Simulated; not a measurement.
```
! title: TaSi2As4 monolayer in a perpendicular field
! method: plane-wave DFT, PBE-D3(BJ), built-in PAW (and 1 further level or step)
! program: unnamed code
! settings of one run: cutoff 420 eV, 18×18×1 k-mesh, smearing width 0.02585 eV, 1 layers, stack TaSi2As4 monolayer
! cost: 4 runs, 4.3 min in all on 4 threads of Intel Xeon Platinum 8375C at 2.90GHz (Ice Lake), shared host (the runs of this entry)
! notes: The program’s warnings: xc potential rough in thin density. The first relaxation ran with spin and lost its moment, and the later runs have none; other magnetic states were not tried. Spin-orbit coupling is left out, which matters for the bands of elements this heavy. The outer anions sit over the metal atoms, one of several polytypes of such layers and not the lowest for every compound.
! gap without field: none
! work function, upper face: 4.91 eV
! equivalent conductor thickness, atoms held: 12.1 Å
CELL_PARAMETERS angstrom
3.63383 0.00000 0.00000
-1.81691 3.14699 0.00000
0.00000 0.00000 27.95709
ATOMIC_POSITIONS crystal
As 0.00000 0.00000 0.32192
Si 0.33333 0.66667 0.36124
As 0.33333 0.66667 0.44508
Ta 0.00000 0.00000 0.50000
As 0.33333 0.66667 0.55492
Si 0.33333 0.66667 0.63876
As 0.00000 0.00000 0.67808
```

[Logs are printed without paths, hosts, clocks, repeated set-up lines and the standing remarks that a program may print on its own settings, such as how far it seeks lower states.]

[Hosts, paths, dates, database ids (printed as entryN), source tags and the programs' standing remarks are cut or masked in the printed files.]

[Maps of the electrostatic potential energy from the program leave out the sawtooth potential of an applied field or a dipole correction, so their vacuum need not be flat; planar profiles and work functions include it.]
